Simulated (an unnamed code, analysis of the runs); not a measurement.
# Scatterers in a linear Cu chain, part 3 of 5

Which defect blocks the current most, and in which spin?

unnamed code; DFT PBEsol, plane waves, PAW; relaxation of a chain's period (the session's first sound run).

So far, absolute moment (μB): step 4 (relaxing the junction, 13 atoms, spin collinear) 10.6.

### Step 5. The open system, 13 atoms, spin collinear

This step: DFT PBEsol, plane waves, PAW; transmission of a junction in a chain (unnamed code).

The cell is now read as a scatterer between two semi-infinite leads, named by two sites one period apart. The scattering states in its self-consistent potential are matched to the leads' states at each energy. One point across is taken, as for a wire in vacuum.

File input.yaml:

```yaml
crystal:
  lattice:
    - [7.5, 0.0, 0.0]
    - [0.0, 7.5, 0.0]
    - [0.0, 0.0, 29.5707990335]
  atoms:
    - { symbol: Cu, position: [0.5, 0.5, 2.0e-10] }
    - { symbol: Cu, position: [0.5, 0.5, 0.0762675447] }
    - { symbol: Cu, position: [0.5, 0.5, 0.1525350892] }
    - { symbol: Cu, position: [0.5, 0.5, 0.2288026337] }
    - { symbol: Cu, position: [0.5, 0.5, 0.3040115239] }
    - { symbol: Cr, position: [0.5, 0.5, 0.3825211794], spin: 3.64 }
    - { symbol: Cu, position: [0.5, 0.5, 0.4618662277] }
    - { symbol: Cr, position: [0.5, 0.5, 0.541211276], spin: 3.64 }
    - { symbol: Cu, position: [0.5, 0.5, 0.6197209315] }
    - { symbol: Cu, position: [0.5, 0.5, 0.6949298217] }
    - { symbol: Cu, position: [0.5, 0.5, 0.7711973662] }
    - { symbol: Cu, position: [0.5, 0.5, 0.8474649107] }
    - { symbol: Cu, position: [0.5, 0.5, 0.9237324552] }
magnetization:
  spin_polarized: true
kpoints:
  mp_grid: { grid: [1, 1, 5] }
scf:
  occupations: { method: fermi_dirac, width: 0.05 }
hamiltonian:
  xc: pbesol
output:
  transmission:
    e_range: [-2, 2]
    de: 0.035
    kmesh: [1, 1]
    reduced_basis: true
    leads: [[12, 0]]
  dos: { projected: true, e_range: [-4, 3] }
  write_potential: true
  write_density: true
  volumetric_format: npy
  elf: true
```

The run is started by

```bash
$ dft run input.yaml --threads 4 --pin off --max-ram 8192MiB --backend cpu --events-out ev --progress --plain --runs-dir out
```

Numbers of over 12 decimals in the logs are rounded to 6 here.

The program printed:

```text
[...]
Crystal: 13 atoms, lattice volume = 1663.357 Å³
Basis set: ecut = 420 eV, 32563 PW (Γ)
Bands: 147, of which v1, the nominal top of the filled ones, is band 119 counted from 1 (118 counted from 0)
Symmetry: 16 space group operations
[...]
k-points: 3 of 5
[...]
Starting moments: Σ|m| = 7.28 μB on 2 of 13 sites
[...]
SCF iter   1: F=—  HF=-79144.325719 eV  |F-HF|=—  |Δ(HF+E_count)|=         —  Δρ=2.78e-2 (↑2.78e-2 ↓2.28e-2)  dr2=2.62e1  dr2_m=8.93e-1  M=8.012 μB ∫|m|=9.749 μB  β_m=0.30  ethr=3.10e-3  ⟨swp⟩=8.3  Hψ=4010  notcnv=0  defer=4
[...]
SCF iter  24: F=-79141.524880 eV  HF=-79141.524880 eV  |F-HF|=8.15e-9  |Δ(HF+E_count)|=   3.59e-8  Δρ=3.67e-7 (↑3.19e-7 ↓3.67e-7)  dr2=8.18e-9  dr2_m=2.50e-10  M=9.166 μB ∫|m|=10.567 μB  ethr=2.75e-11  ⟨swp⟩=11.5  Hψ=4103  notcnv=0
SCF 1 converged in 24 iterations: F = -79141.524880 eV  dr2 = 8.18e-9
[...]
transmission: 74 of 444 steps passed
transmission: 111 of 444 steps passed
[...]
transmission: 444 of 444 steps passed
WARN: The output density's exchange-correlation potential varies sharply where the density is thin. Do not read a vacuum level from v_tot or v_xc, or from such a field of the output density. On a cell that repeats whose density bears no net charge and no dipole along the vacuum's axis use v_es (v_loc + v_h of the components); under efield.dipole_correction with no amplitude use v_es + v_field, which holds any externa [...]
SCF converged after 24 iterations
Magnetization: 9.1658 μB (123.0829 up, 113.9171 down)
Absolute magnetization: 10.6013 μB (∫|ρ↑−ρ↓|, with the PAW one-centre terms)
[...]
Per-site moments (μB) at R_I (Å): [(-0.055241, 0.930308), (-0.046841, 0.930308), (-0.070158, 0.930308), (-0.044745, 0.917395), (-0.026145, 0.917395), (3.636909, 0.957657), (-0.00835858, 0.967847), (3.636909, 0.957657), (-0.026145, 0.917395), (-0.044745, 0.917395), (-0.070158, 0.930308), (-0.046841, 0.930308), (-0.055241, 0.930308)]
Free energy (F): -79141.524880 eV
[...]
Internal energy: -79141.365137 eV  (E = F + TS)
E sigma→0 (E₀):  -79141.445008 eV
Entropy (-TS):   -0.159743 eV (-12.288 meV/atom)
Fermi energy:    -2.992069 eV
[...]
--- Band table (eV; the first three rows and the last of 6) ---
  k-point 0 ↑: bands = [... 115 lower, -3.3398, -3.2373, -3.2373, -3.1512, -3.1416, -3.1410, -3.1410, -2.9807, ... 24 higher]
  k-point 1 ↑: bands = [... 115 lower, -3.2979, -3.2715, -3.2715, -3.1689, -3.1305, -3.1171, -3.1171, -2.9856, ... 24 higher]
  k-point 2 ↑: bands = [... 115 lower, -3.3341, -3.2636, -3.2544, -3.1919, -3.1242, -3.0875, -3.0875, -3.0849, ... 24 higher]
  k-point 2 ↓: bands = [... 115 lower, -1.7918, -1.4325, -0.9160, -0.9160, -0.4339, -0.4339, -0.3800, -0.3604, ... 24 higher]
--- Transmission ---
  basis      : 497 plane waves across, 37 finite elements along
  points     : 1, standing for a mesh of 1 x 1
[...]
crystal 0  : Cu1, at the sites [12, 0], period 2.2553 Å, over 18.04 Å; its Hamiltonian steps by up to 29.8 meV: too much for a lead, lay more layers or, if its atoms are ordered, name the step of that order
[...]
filled         : 22.1 meV over the level at which it is neutral
    channels       : 1.000000e0 up, 1.000000e0 down
[...]
junction   : crystal 0 to crystal 0, -0.43 to 26.89 Å
    transmission   : 9.530330e-1 up, 3.456293e-1 down
    error estimate : 1.831661e-5 up, 1.192338e-5 down from the reduction of the transverse basis, at the most 2.253632e-3 at -0.565000 eV
    conductance    : 9.6637e13 S/m² at 300 K (9.7804e13 on every other energy)
    error estimate : 1.2 % from the energy spacing and 0.0 % from band edges of the leads and from resonances (wavevectors taken as independent; lower de), 0.0 % from the reduction of the transverse basis, 18.0 % from the steps of its leads' Hamiltonians or their offsets (lay more layers), 6.4 % from the distance to neutral
    resistance     : 3.8493e-3 Ω µm² beyond half of each lead's own
```

Run time: 1.8 min. Hardware: 4 threads of Intel Xeon Platinum 8375C at 2.90GHz (Ice Lake), shared host; peak memory 4.6 GiB.

Numbers from this step:

| Quantity | Value |
| --- | --- |
| energy at zero smearing | -79141.4450 eV |
| total moment | 9.166 μB |
| absolute moment | 10.60 μB |
| transmission at the energy nearest the Fermi level, spin up | 0.9530 |
| transmission at the energy nearest the Fermi level, spin down | 0.3456 |
| channels at the energy nearest the Fermi level, spin up | 1 |
| channels at the energy nearest the Fermi level, spin down | 1 |
| step of the lead's Hamiltonian | 29.8 meV |
| conductance of the junction | 0.7016 G₀ |

Transmission against energy, zero at the Fermi level:

```
energy (eV)  spin up  spin down
     -2.000    0.420     0.0500
     -1.790    0.136     0.0237
     -1.755     1.02     0.0198
     -1.615    0.659    0.00553
     -1.440     1.08     0.0843
     -1.405    0.115      0.476
     -1.195    0.774      0.417
     -1.160     1.15      0.998
     -0.985     1.03      0.458
     -0.810     1.19      0.286
     -0.600     2.04      0.280
     -0.425     3.04      0.315
     -0.390     2.97      0.320
     -0.215     2.37      0.334
     -0.005    0.953      0.346
      0.205    0.941      0.405
      0.415    0.949      0.485
      0.590    0.967      0.560
      0.800    0.989      0.651
      1.010    0.999      0.736
      1.185    0.999      0.800
      1.395    0.992      0.867
      1.605    0.983      0.922
      1.815    0.974      0.963
```

Open channels of the lead against energy, zero at the Fermi level:

```
energy (eV)  spin up  spin down
     -2.000        1          1
     -1.895        1          1
     -1.790        3          3
     -1.685        3          3
     -1.615        3          3
     -1.510        3          3
     -1.405        3          3
     -1.300        3          3
     -1.195        3          3
     -1.090        4          4
     -0.985        4          4
     -0.915        4          6
     -0.810        6          6
     -0.705        6          6
     -0.600        6          6
     -0.495        6          4
     -0.390        4          4
     -0.285        4          4
     -0.215        4          4
     -0.110        4          3
     -0.005        1          1
      0.100        1          1
      0.205        1          1
      0.310        1          1
      0.415        1          1
      0.485        1          1
      0.590        1          1
      0.695        1          1
      0.800        1          1
      0.905        1          1
      1.010        1          1
      1.115        1          1
      1.185        1          1
      1.290        1          1
      1.395        1          1
      1.500        1          1
      1.605        1          1
      1.710        1          1
      1.815        1          1
      1.885        1          1
```

Projected DOS an atom over height of the atomic layer and energy from the Fermi level. Layers: Cu Cu Cu Cu Cu Cr Cu Cr Cu Cu Cu Cu Cu (hydrogen named only where alone); broadened by a Gaussian of 0.15 eV, since few k-points sample the long cell.

Values in states/eV, 22 rows by 13 columns, each cell a mean:
```
 0.2  0.1  0.2  0.2  0.1  0.2  0.1  0.2  0.1  0.2  0.2  0.1  0.2
 0.2  0.1  0.2  0.2  0.1  0.2  0.1  0.2  0.1  0.2  0.2  0.1  0.2
 0.2  0.1  0.3  0.2  0.1  0.3  0.1  0.3  0.1  0.2  0.3  0.1  0.2
 0.2  0.2  0.2  0.2  0.2  0.2  0.1  0.2  0.2  0.2  0.2  0.2  0.2
 0.3  0.4  0.2  0.4  0.2  0.4  0.2  0.4  0.2  0.4  0.2  0.4  0.3
 1.1  1.1  0.8  0.7  0.5  1.6  0.6  1.6  0.5  0.7  0.8  1.1  1.1
 3.7  3.5  3.3  1.7  1.1  3.5  0.8  3.5  1.1  1.7  3.3  3.5  3.7
 5.8  5.8  7.7  3.4  1.4  6.7  0.6  6.7  1.4  3.4  7.7  5.8  5.8
 9.7  8.0 10.6  7.6  1.6  4.4  0.4  4.4  1.6  7.6 10.6  8.0  9.7
 8.2  9.3  6.5 11.3  2.6  1.2  0.6  1.2  2.6 11.3  6.5  9.3  8.2
 4.1  4.9  3.2  6.7  8.6  0.9  1.3  0.9  8.6  6.7  3.2  4.9  4.1
 2.6  2.1  3.2  3.5 10.7  1.1  5.7  1.1 10.7  3.5  3.2  2.1  2.6
 2.7  3.3  3.1  1.4  3.5  0.9 11.2  0.9  3.5  1.4  3.1  3.3  2.7
 2.6  2.5  1.9  2.1  4.5  0.6  6.2  0.6  4.5  2.1  1.9  2.5  2.6
 0.9  0.6  1.3  2.3  5.2  0.7  6.7  0.7  5.2  2.3  1.3  0.6  0.9
 0.3  0.3  0.4  0.5  1.3  0.7  5.2  0.7  1.3  0.5  0.4  0.3  0.3
 0.3  0.7  0.3  0.2  0.6  0.4  2.3  0.4  0.6  0.2  0.3  0.7  0.3
 0.4  0.5  0.3  0.3  0.4  0.2  1.2  0.2  0.4  0.3  0.3  0.5  0.4
 0.8  0.5  0.3  0.6  0.6  0.2  0.7  0.2  0.6  0.6  0.3  0.5  0.8
 0.8  0.7  0.7  1.0  0.8  0.2  0.4  0.2  0.8  1.0  0.7  0.7  0.8
 0.4  0.5  0.6  0.8  0.7  0.3  0.3  0.3  0.7  0.8  0.6  0.5  0.4
 0.1  0.1  0.1  0.2  0.5  0.6  0.9  0.6  0.5  0.2  0.1  0.1  0.1
```
Columns: height of the atomic layer (Å) from 5.9e-9 to 27.3; rows upwards: energy from the Fermi level (eV) from -3.98 to 1.47.

Spin density in the ca plane at fractional y = 0.500, with atoms of Cu and Cr within 0.2 Å of it.

Values in e/Å³, 11 rows by 16 columns, each cell a mean:
```
 0.0  0.0  0.0  0.0  0.0  0.0  0.0  0.0  0.0  0.0  0.0  0.0  0.0  0.0  0.0  0.0
 0.0  0.0  0.0  0.0  0.0  0.0  0.0  0.0  0.0  0.0  0.0  0.0  0.0  0.0  0.0  0.0
 0.0  0.0  0.0  0.0  0.0  0.0  0.0  0.0  0.0  0.0  0.0  0.0  0.0  0.0  0.0  0.0
 0.0  0.0  0.0  0.0  0.0  0.0  0.0  0.0  0.0  0.1  0.0  0.0  0.0  0.1  0.1  0.0
 0.0  0.0  0.0  0.0  0.0  0.0  0.0  0.0  0.2  1.2  0.1  0.0  0.0  0.5  0.9  0.0
-0.1  0.0 -0.1  0.0 -0.1  0.0  0.0  0.0  0.4  3.3  0.2  0.0  0.0  1.4  2.5  0.0
 0.0  0.0  0.0  0.0  0.0  0.0  0.0  0.0  0.1  0.6  0.1  0.0  0.0  0.3  0.5  0.0
 0.0  0.0  0.0  0.0  0.0  0.0  0.0  0.0  0.0  0.1  0.0  0.0  0.0  0.0  0.0  0.0
 0.0  0.0  0.0  0.0  0.0  0.0  0.0  0.0  0.0  0.0  0.0  0.0  0.0  0.0  0.0  0.0
 0.0  0.0  0.0  0.0  0.0  0.0  0.0  0.0  0.0  0.0  0.0  0.0  0.0  0.0  0.0  0.0
 0.0  0.0  0.0  0.0  0.0  0.0  0.0  0.0  0.0  0.0  0.0  0.0  0.0  0.0  0.0  0.0
```
Columns run along c (16.0 Å, from fractional 0.07 to 0.61 of the cell), rows up along a (7.5 Å). Atoms in or near the plane, at fractional coordinates: Cu at (0.08, 0.50), Cu at (0.15, 0.50), Cu at (0.23, 0.50), Cu at (0.30, 0.50), Cr at (0.38, 0.50), Cu at (0.46, 0.50), Cr at (0.54, 0.50).

Valence density in the ca plane at fractional y = 0.500, with atoms of Cu and Cr within 0.2 Å of it. It is the smooth field of the valence electrons, not physical close to the nuclei.

Values in e/Å³, 11 rows by 16 columns, each cell a mean:
```
 0  0  0  0  0  0  0  0  0  0  0  0  0  0  0  0
 0  0  0  0  0  0  0  0  0  0  0  0  0  0  0  0
 0  0  0  0  0  0  0  0  0  0  0  0  0  0  0  0
 0  0  0  0  0  0  0  0  0  0  0  0  0  0  0  0
 6  0  6  1  5  2  2  4  1  4  0  6  1  2  3  1
27  1 27  2 21  9 10 19  2 13  1 24  5  5  9  1
 2  0  2  0  2  1  1  1  0  2  0  2  1  1  1  0
 0  0  0  0  0  0  0  0  0  0  0  0  0  0  0  0
 0  0  0  0  0  0  0  0  0  0  0  0  0  0  0  0
 0  0  0  0  0  0  0  0  0  0  0  0  0  0  0  0
 0  0  0  0  0  0  0  0  0  0  0  0  0  0  0  0
```
Columns run along c (16.0 Å, from fractional 0.07 to 0.61 of the cell), rows up along a (7.5 Å). Atoms in or near the plane, at fractional coordinates: Cu at (0.08, 0.50), Cu at (0.15, 0.50), Cu at (0.23, 0.50), Cu at (0.30, 0.50), Cr at (0.38, 0.50), Cu at (0.46, 0.50), Cr at (0.54, 0.50).

Electrostatic potential energy in the ca plane at fractional y = 0.500, with atoms of Cu and Cr within 0.2 Å of it. With pseudopotentials it is smooth inside the atoms' cores, unlike the true potential.

Ten even steps from '0' (-52 eV) to '9' (2 eV), each cell a mean:
```
99999999999999999999999999999999999999999999
99999999999999999999999999999999999999999999
99999999999999999999999999999999999999999999
99999999999999999999999999999999999999999999
99999999999999999999999999999999999999999999
99999999999999999999999999999999999999999999
99999999999999999999999988899999999998889999
66899866799876789876789875578987678987557898
01488510378610268620268732247851026863224785
00167200058300048400038522126730004752213672
00278300168400058500048621137740005862113773
33688743589743589743478853368874358875336887
88999988999988899988899987789998889998778999
99999999999999999999999999999999999999999999
99999999999999999999999999999999999999999999
99999999999999999999999999999999999999999999
99999999999999999999999999999999999999999999
99999999999999999999999999999999999999999999
99999999999999999999999999999999999999999999
99999999999999999999999999999999999999999999
```
Columns run along c (16.0 Å, from fractional 0.07 to 0.61 of the cell; values clipped at the 3rd and 97th percentile), rows up along a (7.5 Å). Atoms in or near the plane, at fractional coordinates: Cu at (0.08, 0.50), Cu at (0.15, 0.50), Cu at (0.23, 0.50), Cu at (0.30, 0.50), Cr at (0.38, 0.50), Cu at (0.46, 0.50), Cr at (0.54, 0.50).

By hand: the program gives 9.6637 × 10^13 S/m² over the cell's cross-section of 56.25 Å² = 5.625 × 10^-19 m², so one cell conducts 5.436 × 10^-5 S. Divided by G0 = 2e²/h = 7.748 × 10^-5 S this is 0.702 G0, a resistance of 18.4 kΩ.

The conductance is 0.702 G₀, with 1 spin-up and 1 spin-down channels open in the lead. The lead's Hamiltonian steps by 29.8 meV, which the program calls too much for a lead. The largest term of the program's error estimate is 18 %.

### Step 6. Landauer integrals, 13 atoms

This step: Landauer integrals over the computed T(E), interpolated linearly between its energies (analysis of the runs above).

Conductance and thermopower are moments of T(E) over the thermal window; sliding the window along E stands for a gate that leaves T(E) rigid.

Numbers from this step:

```yaml
conductance_at_300_k_interpolated_from_t_e: 0.7109 G₀
thermopower_at_300_k: 17.41 μV/K
lorenz_number_over_l0: 1.115
spin_polarisation_of_the_transmission: 46.63 %
```

T(E) held rigid; rough near sharp steps of T(E). Table of conductance at 300 K by shift of the leads' level:

| shift of the leads' level (eV) | conductance at 300 K (G₀) |
| --- | --- |
| -1.65 | 0.349 |
| -1.55 | 0.347 |
| -1.45 | 0.405 |
| -1.40 | 0.300 |
| -1.30 | 0.198 |
| -1.20 | 0.573 |
| -1.10 | 0.843 |
| -1.05 | 0.801 |
| -0.95 | 0.730 |
| -0.85 | 0.726 |
| -0.75 | 0.813 |
| -0.65 | 1.02 |
| -0.60 | 1.18 |
| -0.50 | 1.54 |
| -0.40 | 1.63 |
| -0.30 | 1.50 |
| -0.20 | 1.35 |
| -0.15 | 1.21 |
| -0.05 | 0.834 |
| 0.05 | 0.665 |
| 0.15 | 0.665 |
| 0.20 | 0.673 |
| 0.30 | 0.691 |
| 0.40 | 0.713 |
| 0.50 | 0.739 |
| 0.60 | 0.766 |
| 0.65 | 0.780 |
| 0.75 | 0.807 |
| 0.85 | 0.832 |
| 0.95 | 0.855 |
| 1.05 | 0.875 |
| 1.10 | 0.885 |
| 1.20 | 0.902 |
| 1.30 | 0.917 |
| 1.40 | 0.930 |
| 1.45 | 0.936 |
| 1.55 | 0.947 |
| 1.65 | 0.956 |

T(E) held rigid; rough near sharp steps of T(E). Table of thermopower at 300 K by shift of the leads' level:

```csv
shift of the leads' level (eV),thermopower at 300 K (μV/K)
-1.6,0.337
-1.4,57.9
-1.2,-68.8
-1.0,6.82
-0.8,-8.42
-0.6,-21.8
-0.4,2.43
-0.2,10.3
0.0,17.4
0.2,-1.71
0.4,-2.48
0.6,-2.61
0.8,-2.26
1.0,-1.74
1.2,-1.30
1.4,-0.983
1.6,-0.727
```

The two levels move by half the bias each and T(E) is held rigid. Current from the zero-bias T(E) against bias:

| bias (V) | current from the zero-bias T(E) (μA) |
| --- | --- |
| 0.000 | 0 |
| 0.100 | 5.61 |
| 0.200 | 11.7 |
| 0.300 | 18.6 |
| 0.400 | 26.2 |
| 0.500 | 34.1 |
| 0.600 | 42.4 |
| 0.700 | 51.1 |
| 0.800 | 60.1 |
| 0.900 | 69.2 |
| 1.000 | 78.2 |
| 1.100 | 86.7 |
| 1.200 | 94.6 |
| 1.300 | 102 |
| 1.400 | 109 |
| 1.500 | 115 |
| 1.600 | 121 |
| 1.700 | 127 |
| 1.800 | 133 |
| 1.900 | 139 |
| 2.000 | 146 |

By hand, Mott's formula: S = −(π²k²T/3e) d ln T/dE, and π²k²T/3e = 7.33 μV/K × eV at 300 K. The computed T is 1.83 at -0.075 eV and 1.31 at +0.065 eV (both spins added), so d ln T/dE ≈ -2.40 per eV and S ≈ 17.6 μV/K, against 17.4 from the integrals.

The thermopower is 17.4 μV/K. The Lorenz ratio is 1.12, where the Wiedemann-Franz law gives 1. Moving the level by up to 0.1 eV either way gives 0.12 to 27 μV/K.

[end of part 3 of 5]

[Logs are printed without paths, hosts, clocks, repeated set-up lines and the standing remarks that a program may print on its own settings, such as how far it seeks lower states.]

[Hosts, paths, dates, database ids (printed as entryN), source tags and the programs' standing remarks are cut or masked in the printed files.]
